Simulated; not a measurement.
# Relaxing random alloy of the zinc-blende GaP-GaAs line, x = 0.375 (64 atoms), part 2 of 2

Wanted: the relaxed structure of random alloy of the zinc-blende GaP-GaAs line, x = 0.375 (64 atoms) and its electronic structure.

Kohn-Sham DFT, PBE, PAW (set soft_2), plane waves.

The cell: 32 Ga, 20 P and 12 As. The host structure and its lattice constant were typed by rule, without a check against the phase diagram. Only the Γ point is sampled in the main run, in a cell whose shortest periodic width is 11 Å.

So far. Step 3 (Cell and atoms relaxed): The relaxation changed the energy by -16.9 meV/atom, and atoms moved by 0.062 Å r.m.s., 0.14 Å at most. Step 6 (K-mesh 2×2×2): Forces differ from those of the single point at the relaxed geometry by 11 meV/Å r.m.s.; the energy by -82 meV/atom, the pressure by -0.26 GPa and the gap by +0.014 eV. It took 12 min and 8 cycles; the reference's time can't be set against it, since the two runs asked for unlike analyses.

**7. Functional HSE06**

HSE06 mixes in a quarter of exact exchange at short range, which counters self-interaction, at a higher cost.

This step: Kohn-Sham DFT, HSE06, PAW (set soft_2), plane waves.

input.yaml

```yaml
crystal:
  lattice:
    - [11.2032, -0.00194, 0.00107]
    - [-0.00194, 11.19973, 0.00042]
    - [0.00107, 0.00042, 11.2006]
  atoms:
    [... the 64 atom lines of step 5 ...]
kpoints:
  mp_grid: { grid: [1, 1, 1] }
hamiltonian:
  xc: hse06
scf:
  occupations: { method: fermi_dirac, width: 0.025 }
output:
  forces: true
  stress: true
  populations: true
  dos:
    method: { smearing: { sigma: 0.08 } }
    de: 0.05
    projected: { site_lists: { As: [As], Ga: [Ga], P: [P] } }
  eigenvalues: true
```

Run with:

```sh
$ dft run input.yaml --threads 4 --pin off --max-ram 8192MiB --backend cpu --events-out ev --progress --plain --runs-dir out
```

Run time: 14 min. Hardware: 4 threads of Intel Xeon at 2.50GHz (Skylake/Cascade Lake), shared host; peak memory 4.6 GiB; 46 min of CPU time.

The program notes that the exchange threshold is loose for the stress and the SCF threshold is loose for the stress.

Geometry and reference: those of the single point at the relaxed geometry.

Forces differ from those of the single point at the relaxed geometry by 15 meV/Å r.m.s.; the pressure by -2.0 GPa and the gap by +0.95 eV. It took 14 min and 24 cycles; the reference's time can't be set against it, since the two runs asked for unlike analyses.

The run gave:

| Item | Value |
| --- | --- |
| free energy | -194506.1595 eV |
| free energy per atom | -3039.1587 eV/atom |
| SCF cycles | 24 |
| pressure | -1.983 GPa |
| r.m.s. force component | 0.01588 eV/Å |
| longest force | 0.05188 eV/Å |
| Fermi energy | 7.623 eV |
| gap (highest filled to lowest empty level) | 1.9 eV |
| spilling of the projection | 0.002085 |

Löwdin charges by element (they lack the spilled electrons, 0.023 e an atom on average):

```csv
element,coordination,atoms,mean charge (e),spread,least,most
As,all,12,-0.0862,0.0015,-0.0893,-0.0839
Ga,all,32,0.122,0.005,0.113,0.132
P,all,20,-0.0709,0.0015,-0.0745,-0.0682
```

States in the cell by windows of 1 eV, zero at the Fermi level; the larger projections on atomic orbitals stand beside the total:

```csv
from (eV),to (eV),total,P p,Ga p,As p,Ga s
-10,-9,0.0,0.0,0.0,0.0,0.0
-9,-8,9.6,3.3,0.6,1.2,4.4
-8,-7,16.4,4.6,1.1,2.8,7.6
-7,-6,24.0,6.9,2.6,3.6,7.9
-6,-5,7.4,2.7,0.3,0.8,2.0
-5,-4,52.6,20.1,17.3,11.0,2.5
-4,-3,12.0,5.0,4.0,2.9,0.0
-3,-2,57.0,26.8,15.1,14.5,0.0
-2,-1,8.1,1.8,1.9,4.2,0.0
-1,0,4.9,2.2,0.6,2.0,0.0
0,1,1.5,0.0,0.1,0.0,0.8
1,2,31.4,3.3,10.5,1.9,8.0
2,3,24.8,3.6,8.8,2.1,5.4
3,4,18.3,2.2,7.6,1.3,1.9
4,5,40.0,8.5,14.7,4.6,4.6
```

Between -26 and -10 eV lie 384 more states.

The stored curve holds about 576 of the 696 electrons; the rest, give or take the few that broadening carries across the Fermi level, lie in deeper levels below its range.

The levels nearest the highest filled one (over half full), pooled over k-points and spins:

```csv
level less the highest filled one (eV),occupation
-1.05,2
-0.968,2
-0.934,2
-0.0298,2
-0.0043,2
0,2
1.90,0
2.06,0
2.07,0
2.07,0
2.08,0
2.14,0
```

**8. Functional r2SCAN (500 eV)**

The meta-GGA r2SCAN uses the kinetic energy density as well as the density and its gradient. Besides, the cutoff goes from 420 to 500 eV.

This step: Kohn-Sham DFT, r2SCAN, PAW (set soft_2), plane waves.

Changes to input.yaml since step 7:

```diff
@@ -10,3 +10,3 @@
 hamiltonian:
-  xc: hse06
+  xc: r2scan
 scf:
```

The job ended after 1.8 min (4 threads; peak memory 4.4 GiB).

Geometry and reference: those of the single point at the relaxed geometry.

Forces differ from those of the single point at the relaxed geometry by 17 meV/Å r.m.s.; the pressure by -2.5 GPa and the gap by +0.49 eV.

**9. Functional PBEsol**

PBEsol restores the gradient expansion of exchange for slowly varying densities and usually gives shorter bonds in solids than PBE.

This step: Kohn-Sham DFT, PBEsol, PAW (set soft_2), plane waves.

Changes to input.yaml since step 8:

```diff
@@ -10,3 +10,3 @@
 hamiltonian:
-  xc: r2scan
+  xc: pbesol
 scf:
```

Elapsed: 39 s, on 4 threads; peak memory 1.9 GiB; 2.3 min of CPU time.

Geometry and reference: those of the single point at the relaxed geometry.

Forces differ from those of the single point at the relaxed geometry by 8.9 meV/Å r.m.s.; the pressure by -2.9 GPa and the gap by -0.076 eV.

**10. The ladder side by side**

Differences are against the single point at the relaxed geometry (Kohn-Sham DFT, PBE, PAW (set soft_2), plane waves), whose r.m.s. force component is 0.00606 eV/Å. Energies are set beside the reference only for runs with its functional, potentials and electron count. Times are for 4 threads of Intel Xeon at 2.50GHz (Skylake/Cascade Lake), shared host. The reference's time includes grids, which some other runs skip.

```csv
run,"Δ force, r.m.s. (meV/Å)",Δ energy (meV/atom),Δ pressure (GPa),Δ gap (eV),cycles,time,host memory (GiB)
reference,-,-,-,-,9,98 s,1.9
k-mesh 2×2×2,11.0,-81.8,-0.264,0.014,8,12 min,6.4
functional HSE06,15.1,-,-1.97,0.953,24,14 min,4.6
functional r2SCAN (500 eV),17.1,-,-2.54,0.494,9,1.8 min,4.4
functional PBEsol,8.87,-,-2.86,-0.0763,8,39 s,1.9
```

**11. Outcome**

- energy change in the relaxation: -16.86 meV/atom
- r.m.s. displacement: 0.062 Å
- largest displacement: 0.142 Å
- free energy per atom: -3038.4952 eV/atom
- density: 4.431 g/cm³
- pressure: -0.01358 GPa
- r.m.s. force component: 0.00606 eV/Å
- gap (highest filled to lowest empty level): 0.9475 eV
- wall time of the 7 DFT runs: 34 min

Relaxation lowers the energy by 16.9 meV/atom and moves atoms by 0.062 Å r.m.s.; the r.m.s. force component goes from 0.36 to 0.0061 eV/Å. Displacements are taken in the final cell, so they leave out its strain. By the final cutoffs no bond was broken or made. The cell grew by 0.0 % in volume. First to last step the energy falls by 1.079 eV, across changes of basis; the largest move, 0.14 Å, is that of Ga57. The Ga-As bonds change most in mean length: from 2.424 Å (spread 0.028) to 2.465 Å (spread 0.008). By these cutoffs all As atoms have 4, all Ga atoms have 4 and all P atoms have 4 bonded neighbours. Between filled and empty levels lie 0.948 eV (at Γ alone); a semilocal functional tends to put such gaps too low.

Among the changes of functional, dispersion, potentials or spin set against this reference, functional r2SCAN (500 eV) moves the forces most, by 17 meV/Å r.m.s. The gap changes by +0.95 eV with HSE06.

[Logs are printed without paths, hosts, clocks, repeated set-up lines and the standing remarks that a program may print on its own settings, such as how far it seeks lower states.]

[Hosts, paths, dates, database ids (printed as entryN), source tags and the programs' standing remarks are cut or masked in the printed files.]
